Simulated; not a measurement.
Lattice dynamics of TiCdSe3 (model cell, started as cubic perovskite with Ti in the octahedra). It takes space group Pm-3m (No. 221, cubic). Conventional cell: a = 4.977 Å, b = 4.977 Å, c = 4.977 Å, α = 90.00°, β = 90.00°, γ = 90.00°. Nearest to Cd lie 12 Se at 3.52 Å. Nearest to Ti lie 6 Se at 2.49 Å. Nearest to Se lie 2 Ti at 2.49 Å. Farther neighbours and most contacts between anions are not listed. The calculation used DFT PBE, scalar-relativistic, plane waves, PAW, with cutoff 420 eV, 8×8×8 k-mesh, 2×2×2 q-mesh, Methfessel-Paxton occupations, smearing width 0.2 eV in one of its runs. The space group (within 0.01 Å) is Pm-3m and the volume per atom is 24.7 Å³. The electronic character is no gap on this mesh and the highest optical mode at the zone centre (no LO-TO term) is 201 cm⁻¹. The lowest optical zone-centre mode is -126 cm⁻¹ and the lowest mode on the q mesh (acoustic modes at Γ apart) is -126 cm⁻¹. The highest frequency on the path or at a solved wavevector is 251 cm⁻¹. For “imaginary modes on the 2×2×2 q mesh” the answer is yes. It took 2 runs, 4.2 min in all on 8 threads of Arm Neoverse V2, shared host (the runs of this entry). Modes are clearly imaginary (beyond 10i cm⁻¹) at 4 of the 4 irreducible wavevectors, most at Γ (125.8i cm⁻¹), so this structure is not a minimum of the energy. The optical modes at Γ span -126 to 201 cm⁻¹ (negative means imaginary). The structure was built from a prototype and need not be the compound's stable phase. The program's warnings: vibrations at or below zero. With no gap, or one that is small against the smearing, the frequencies hang on the k mesh and the smearing, most of all near Kohn anomalies. The starting cell was built on a prototype and not taken from a measurement, so the phase need not exist. These are harmonic frequencies at zero temperature: anharmonic shifts, linewidths and thermal expansion are left out.

[Hosts, paths, dates, database ids (printed as entryN), source tags and the programs' standing remarks are cut or masked in the printed files.]
